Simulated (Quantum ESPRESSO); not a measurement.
## YFe2: parallel and opposed starts

Does YFe2 prefer parallel or opposed moments, or none?

Method: PBEsol; plane waves with GBRV 1.5 PBEsol potentials, no spin-orbit coupling, in Quantum ESPRESSO 7.5.

## 1. The structure

It takes space group Fd-3m (No. 227, cubic). The conventional cell has a = 7.349 Å, b = 7.349 Å, c = 7.349 Å, α = 90.00°, β = 90.00°, γ = 90.00°. Nearest to Y lie 12 Fe at 3.05 Å and 4 Y at 3.18 Å. Nearest to Fe lie 6 Fe at 2.60 Å and 6 Y at 3.05 Å. Farther neighbours are not listed.

The cell comes from Materials Project 2023-11-01, a database of computed structures, and need not be the stable phase.

The settings of this session are cheaper than careful work needs (see the inputs), so it shows what such settings give, not the properties of the crystal.

## 2. Start 1: ferro ++++

The signs are those of the starting moments on the seeded atoms, the atoms that are given a moment.

The input, pw.in:

```
&CONTROL
  calculation = 'scf'
  prefix = 'pwscf'
  outdir = './tmp'
  pseudo_dir = './pseudo'
  disk_io = 'nowf'
  tprnfor = .true.
  tstress = .true.
/
&SYSTEM
  ibrav = 0
  celldm(1) = 8
  nat = 6
  ntyp = 2
  ecutwfc = 40
  ecutrho = 280
  nbnd = 60
  occupations = 'smearing'
  smearing = 'fd'
  degauss = 0.01469973
  nspin = 2
  starting_magnetization(1) = 0
  starting_magnetization(2) = 0.175
/
&ELECTRONS
  conv_thr = 6d-06
  electron_maxstep = 150
  mixing_beta = 0.3
/
ATOMIC_SPECIES
Y      88.9058 y_pbesol_v1.4.uspp.F.UPF
Fe     55.8450 fe_pbesol_v1.5.uspp.F.UPF
CELL_PARAMETERS alat
   0.0000000000000    0.8679959684794    0.8679959684794
   0.8679959684794    0.0000000000000    0.8679959684794
   0.8679959684794    0.8679959684794    0.0000000000000
ATOMIC_POSITIONS crystal
Y       0.2500000000    0.2500000000    0.2500000000
Y       0.0000000000    0.0000000000    0.0000000000
Fe      0.6250000000    0.6250000000    0.6250000000
Fe      0.1250000000    0.6250000000    0.6250000000
Fe      0.6250000000    0.1250000000    0.6250000000
Fe      0.6250000000    0.6250000000    0.1250000000
K_POINTS automatic
6 6 6 0 0 0
```

The run is started by

```sh
OMP_NUM_THREADS=1 mpirun -n 2 pw.x -nk 2 -in pw.in > pw.out
```

Output:

```text
Program PWSCF v.7.5 starts

     Message from routine setup:
     using ibrav=0 with symmetry is DISCOURAGED, use correct ibrav instead

     K-points division:     npool     =       2
     Subspace diagonalization in iterative solution of the eigenvalue problem:

     G-vector sticks info
     --------------------
     sticks:   dense  smooth     PW     G-vecs:    dense   smooth      PW
     Sum        1867    1069    313                52873    22995    3695

     Using Slab Decomposition

     bravais-lattice index     =            0
     lattice parameter (alat)  =       8.0000  a.u.
     unit-cell volume          =     669.6580 (a.u.)^3
     number of atoms/cell      =            6
     number of atomic types    =            2
     number of electrons       =        86.00
     number of Kohn-Sham states=           60
     kinetic-energy cutoff     =      40.0000  Ry
     charge density cutoff     =     280.0000  Ry
     scf convergence threshold =      6.0E-06
     mixing beta               =       0.3000
     number of iterations used =            8  plain     mixing
     Exchange-correlation= SLA  PW   PSX  PSC
                           (   1   4  10   8   0   0   0)

     celldm(1)=   8.000000  celldm(2)=   0.000000  celldm(3)=   0.000000
     celldm(4)=   0.000000  celldm(5)=   0.000000  celldm(6)=   0.000000

     crystal axes: (cart. coord. in units of alat)
               a(1) = (   0.000000   0.867996   0.867996 )
               a(2) = (   0.867996   0.000000   0.867996 )
               a(3) = (   0.867996   0.867996   0.000000 )

     reciprocal axes: (cart. coord. in units 2 pi/alat)
               b(1) = ( -0.576040  0.576040  0.576040 )
               b(2) = (  0.576040 -0.576040  0.576040 )
               b(3) = (  0.576040  0.576040 -0.576040 )

     PseudoPot. # 1 for Y  read from file:
     y_pbesol_v1.4.uspp.F.UPF
     Pseudo is Ultrasoft + core correction, Zval = 11.0
     Generated by new atomic code, or converted to UPF format
     Using radial grid of  885 points,  6 beta functions with:
                l(1) =   0
                l(2) =   0
                l(3) =   1
                l(4) =   1
                l(5) =   2
                l(6) =   2
     Q(r) pseudized with  8 coefficients,  rinner =    1.200   1.200   1.200
                                                       1.200   1.200

     PseudoPot. # 2 for Fe read from file:
     fe_pbesol_v1.5.uspp.F.UPF
     Pseudo is Ultrasoft + core correction, Zval = 16.0
     Generated by new atomic code, or converted to UPF format
     Using radial grid of  861 points,  6 beta functions with:
                l(1) =   0
                l(2) =   0
                l(3) =   1
                l(4) =   1
                l(5) =   2
                l(6) =   2
     Q(r) pseudized with  8 coefficients,  rinner =    1.000   1.000   1.000
                                                       1.000   1.000

     atomic species   valence    mass     pseudopotential
     Y                11.00    88.90580     Y ( 1.00)
     Fe               16.00    55.84500     Fe( 1.00)

     Starting magnetic structure
     atomic species   magnetization
     Y               0.000
     Fe              0.175

     48 Sym. Ops., with inversion, found (24 have fractional translation)

   Cartesian axes

     site n.     atom                  positions (alat units)
         1        Y      tau(   1) = (   0.4339980   0.4339980   0.4339980  )
         2        Y      tau(   2) = (   0.0000000   0.0000000   0.0000000  )
         3        Fe     tau(   3) = (   1.0849950   1.0849950   1.0849950  )
         4        Fe     tau(   4) = (   1.0849950   0.6509970   0.6509970  )
         5        Fe     tau(   5) = (   0.6509970   1.0849950   0.6509970  )
         6        Fe     tau(   6) = (   0.6509970   0.6509970   1.0849950  )

     number of k points=    16  Fermi-Dirac smearing, width (Ry)=  0.0147
                       cart. coord. in units 2pi/alat
        k(    1) = (   0.0000000   0.0000000   0.0000000), wk =   0.0046296
        k(    2) = (   0.0960066   0.0960066  -0.0960066), wk =   0.0370370
        k(    3) = (   0.1920132   0.1920132  -0.1920132), wk =   0.0370370
        k(    4) = (  -0.2880198  -0.2880198   0.2880198), wk =   0.0185185
        k(    5) = (   0.1920132   0.0000000  -0.0000000), wk =   0.0277778
        [... 11 further k-points ...]

     Dense  grid:    52873 G-vectors     FFT dimensions: (  60,  60,  60)

     Smooth grid:    22995 G-vectors     FFT dimensions: (  40,  40,  40)

     Check: negative core charge=   -0.000039
     Generating pointlists ...
     new r_m :   0.2969 (alat units)  2.3750 (a.u.) for type    1
     new r_m :   0.2532 (alat units)  2.0254 (a.u.) for type    2

     Initial potential from superposition of free atoms

     starting charge      81.9917, renormalised to      86.0000
     Starting wfcs are   78 randomized atomic wfcs

     Self-consistent Calculation

     iteration #  1     ecut=    40.00 Ry     beta= 0.30
     Davidson diagonalization with overlap
     ethr =  1.00E-02,  avg # of iterations =  2.0

     total energy              =   -1184.64352667 Ry
     estimated scf accuracy    <       5.97411359 Ry

     total magnetization       =     6.82 Bohr mag/cell
     absolute magnetization    =     8.18 Bohr mag/cell

     iteration #  2     ecut=    40.00 Ry     beta= 0.30
     Davidson diagonalization with overlap
     ethr =  6.95E-03,  avg # of iterations =  2.1

     total energy              =   -1185.40000601 Ry
     estimated scf accuracy    <       8.05578245 Ry

     total magnetization       =     6.05 Bohr mag/cell
     absolute magnetization    =     6.96 Bohr mag/cell

     iteration #  3     ecut=    40.00 Ry     beta= 0.30
     Davidson diagonalization with overlap
     ethr =  6.95E-03,  avg # of iterations =  1.1

     total energy              =   -1186.07371586 Ry
     estimated scf accuracy    <       0.20817401 Ry

     total magnetization       =     7.56 Bohr mag/cell
     absolute magnetization    =     9.11 Bohr mag/cell

     [... further iterations left out ...]

     iteration # 10     ecut=    40.00 Ry     beta= 0.30
     Davidson diagonalization with overlap
     ethr =  2.59E-07,  avg # of iterations =  1.3

     total energy              =   -1186.14624347 Ry
     estimated scf accuracy    <       0.00002273 Ry

     total magnetization       =     7.11 Bohr mag/cell
     absolute magnetization    =     9.81 Bohr mag/cell

     iteration # 11     ecut=    40.00 Ry     beta= 0.30
     Davidson diagonalization with overlap
     ethr =  2.64E-08,  avg # of iterations =  2.3

     total energy              =   -1186.14623800 Ry
     estimated scf accuracy    <       0.00006801 Ry

     total magnetization       =     7.11 Bohr mag/cell
     absolute magnetization    =     9.83 Bohr mag/cell

     iteration # 12     ecut=    40.00 Ry     beta= 0.30
     Davidson diagonalization with overlap
     ethr =  2.64E-08,  avg # of iterations =  1.9

     total energy              =   -1186.14625010 Ry
     estimated scf accuracy    <       0.00000917 Ry

     total magnetization       =     7.11 Bohr mag/cell
     absolute magnetization    =     9.86 Bohr mag/cell

     iteration # 13     ecut=    40.00 Ry     beta= 0.30
     Davidson diagonalization with overlap
     ethr =  1.07E-08,  avg # of iterations =  1.5

     Magnetic moment per site  (integrated on atomic sphere of radius R)
     atom   1 (R=0.297)  charge=  9.0013  magn= -0.3173
     atom   2 (R=0.297)  charge=  9.0013  magn= -0.3173
     atom   3 (R=0.253)  charge= 14.6032  magn=  2.1156
     atom   4 (R=0.253)  charge= 14.6032  magn=  2.1156
     atom   5 (R=0.253)  charge= 14.6032  magn=  2.1156
     atom   6 (R=0.253)  charge= 14.6032  magn=  2.1156

     End of self-consistent calculation

     [... lines left out ...]
     the Fermi energy is    14.4685 ev

!    total energy              =   -1186.14625175 Ry
     estimated scf accuracy    <       0.00000029 Ry
     smearing contrib. (-TS)   =      -0.06326122 Ry
     internal energy E=F+TS    =   -1186.08299053 Ry

     The total energy is F=E-TS. E is the sum of the following terms:
     one-electron contribution =    -652.15992099 Ry
     hartree contribution      =     365.92066926 Ry
     xc contribution           =    -169.98742759 Ry
     ewald contribution        =    -729.85631121 Ry

     total magnetization       =     7.12 Bohr mag/cell
     absolute magnetization    =     9.87 Bohr mag/cell

     convergence has been achieved in  13 iterations

     Forces acting on atoms (cartesian axes, Ry/au):

     atom    1 type  1   force =    -0.00000000   -0.00000000    0.00000000
     atom    2 type  1   force =     0.00000000   -0.00000000    0.00000000
     atom    3 type  2   force =     0.00000000   -0.00000000   -0.00000000
     atom    4 type  2   force =    -0.00000000    0.00000000    0.00000000
     atom    5 type  2   force =    -0.00000000    0.00000000    0.00000000
     atom    6 type  2   force =    -0.00000000    0.00000000    0.00000000

     Total force =     0.000000     Total SCF correction =     0.000000

     Computing stress (Cartesian axis) and pressure

          total   stress  (Ry/bohr**3)                   (kbar)     P=      -78.75
  -0.00053534  -0.00000000  -0.00000000          -78.75       -0.00       -0.00
  -0.00000000  -0.00053534  -0.00000000           -0.00      -78.75       -0.00
  -0.00000000  -0.00000000  -0.00053534           -0.00       -0.00      -78.75

=------------------------------------------------------------------------------=
   JOB DONE.
=------------------------------------------------------------------------------=
```

Run time: 90 s. Hardware: 2 MPI ranks of Arm Neoverse V1, shared host; peak memory 0.43 GiB; 3 min of CPU time.

Spin moment in the atom's sphere by atom:

| atom | spin moment in the atom's sphere (μB) |
| --- | --- |
| Y1 | -0.32 |
| Y2 | -0.32 |
| Fe3 | 2.12 |
| Fe4 | 2.12 |
| Fe5 | 2.12 |
| Fe6 | 2.12 |

This step gave:

```yaml
smearing_term_ts: 0.8607 eV
pressure: -7.875 GPa
magnetization: 7.12 μB
absolute_magnetization: 9.875 μB
final_state: ferrimagnetic
```

Spin density in the ac plane of a cell with a along [110], b along [-110] and c along [001] of the cube at fractional y = 0.000, with atoms of Y and Fe within 0.2 Å of it.

Ten even steps from '0' (-0.1 e/Å³) to '9' (4.2 e/Å³), each cell a mean:
```
00000000000000000000000000000
00000000000000000000000000000
00000000000000000000000000000
00000000000000000000000000000
00000000000000000000000000000
00000000000000000000000000000
00000000000000000000000000000
00000000000000000000000000000
00000000000000000000000000000
00000000000000000000000000000
00000000000000000000000000000
00000000000000000000000000000
00000000000000000000000000000
00000000000000000000000000000
00000000000000000000000000000
00011000001100000110000001100
00165100015610000473000037400
00297100017920001694000049610
00133000003310000241000014200
00000000000000000000000000000
```
Columns run along a (10.4 Å), rows up along c (7.3 Å), edges of the conventional cell, whose origin can differ from the input's. Atoms in or near the plane, at fractional coordinates: Y at (0.25, 0.75), Y at (0.75, 0.75), Y at (0.00, 0.50), Y at (0.50, 0.50), Fe at (0.13, 0.12), Fe at (0.62, 0.12), Fe at (0.37, 0.12), Fe at (0.88, 0.12).

Valence density in the ac plane of a cell with a along [110], b along [-110] and c along [001] of the cube at fractional y = 0.000, with atoms of Y and Fe within 0.2 Å of it. It is the smooth field of the valence electrons, not physical close to the nuclei.

Values in e/Å³, 11 rows by 16 columns, each cell a mean:
```
 0  0  0  0  0  0  0  0  0  0  0  0  0  0  0  0
 0  0  0  1  2  0  0  0  0  0  0  1  2  0  0  0
 0  0  1  2  2  1  0  0  0  0  1  2  2  1  0  0
 0  0  0  2  2  1  0  0  0  0  0  2  2  1  0  0
 2  1  0  0  0  0  0  2  2  1  0  0  0  0  0  2
 2  1  0  0  0  0  1  2  2  1  0  0  0  0  1  2
 2  0  0  0  0  0  0  1  2  0  0  0  0  0  0  1
 0  0  0  0  0  0  0  0  0  0  0  0  0  0  0  0
 0  2  3  0  0  2  3  0  0  2  3  0  0  2  3  0
 0 12 17  1  1 12 17  1  0 12 17  1  1 12 17  1
 0  2  3  0  0  2  3  0  0  2  3  0  0  2  3  0
```
Columns run along a (10.4 Å), rows up along c (7.3 Å), edges of the conventional cell, whose origin can differ from the input's. Atoms in or near the plane, at fractional coordinates: Y at (0.25, 0.75), Y at (0.75, 0.75), Y at (0.00, 0.50), Y at (0.50, 0.50), Fe at (0.13, 0.12), Fe at (0.62, 0.12), Fe at (0.37, 0.12), Fe at (0.88, 0.12).

[end of part 1 of 3]

[Logs and program files are shortened in this print: banners, set-up blocks, solver, clock and traceback lines can be left out without a mark of their own.]

[Logs are printed without paths, hosts, clocks, repeated set-up lines and the standing remarks that a program may print on its own settings, such as how far it seeks lower states.]

[Hosts, paths, dates, database ids (printed as entryN), source tags and the programs' standing remarks are cut or masked in the printed files.]

[Where a cell is said to come from a database of computed structures, the database is the Materials Project.]
